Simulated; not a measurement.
Entries from a set of simulations; values are calculated unless marked as measured.

**TlS4Br (built on the sites of a database entry of TlClO4): phonons and vibrational spectra**

Symmetry: F-43m, No. 216, cubic system. Conventional cell: a = 9.357 Å, b = 9.357 Å, c = 9.357 Å, α = 90.00°, β = 90.00°, γ = 90.00°. Tl has 12 S at 3.82 Å nearest. Br has 4 S at 2.52 Å nearest. S has 3 S at 2.51 Å and 1 Br at 2.52 Å nearest. Farther neighbours and most contacts between anions are not listed.

```xyz
6
Lattice="0.0000 4.6786 4.6786 4.6786 0.0000 4.6786 4.6786 4.6786 0.0000" Properties=species:S:1:pos:R:3 pbc="T T T"
Tl    4.6786    4.6786    4.6786
Br    0.0000    0.0000    0.0000
S     1.4529    1.4529    1.4529
S     1.4529    3.2257    3.2257
S     3.2257    3.2257    1.4529
S     3.2257    1.4529    3.2257
```

```
method                                                  : DFT PBEsol, scalar-relativistic, plane waves, PAW
program                                                 : unnamed code
settings of one run                                     : cutoff 420 eV, 8×8×8 k-mesh, 2×2×2 q-mesh, Methfessel-Paxton occupations, smearing width 0.2 eV
cost                                                    : 5 runs, 2.8 min in all on 8 threads of Intel Xeon Platinum 8488C (Sapphire Rapids), shared host (the runs of this entry)
notes                                                   : The structure was built from a prototype and need not be the compound’s stable phase. The program’s warnings: eigensolver not converged, phonon interpolation lacks quadrupole term and vibrations at or below zero. With no gap, or one that is small against the smearing, the frequencies hang on the k mesh and the smearing, most of all near Kohn anomalies. A semilocal functional can close a gap that the real compound would have, so the metallic treatment may be an artefact of the level. Spin-orbit coupling is left out, which can matter for the heavy elements here. A phonon run warned that its eigensolver left some bands unconverged in a pass. The starting cell was built on a prototype and not taken from a measurement, so the phase need not exist. These are harmonic frequencies at zero temperature: anharmonic shifts, linewidths and thermal expansion are left out.
space group after relaxation (within 0.01 Å)            : F-43m
volume per atom                                         : 34.1 Å³
electronic character                                    : no gap on this mesh
highest optical mode at the zone centre (no LO-TO term) : 320 cm⁻¹
lowest optical zone-centre mode                         : -306 cm⁻¹
lowest mode on the q mesh (acoustic modes at Γ apart)   : -314 cm⁻¹
highest frequency on the path or at a solved wavevector : 320 cm⁻¹
imaginary modes on the 2×2×2 q mesh                     : yes
```

Modes are clearly imaginary (beyond 10i cm⁻¹) at 3 of the 3 irreducible wavevectors, most at q = (0, 0, -0.5) (314.2i cm⁻¹), so this structure is not a minimum of the energy. The optical modes at Γ span -306 to 320 cm⁻¹ (negative means imaginary).

[Logs are printed without paths, hosts, clocks, repeated set-up lines and the standing remarks that a program may print on its own settings, such as how far it seeks lower states.]

[Hosts, paths, dates, database ids (printed as entryN), source tags and the programs' standing remarks are cut or masked in the printed files.]
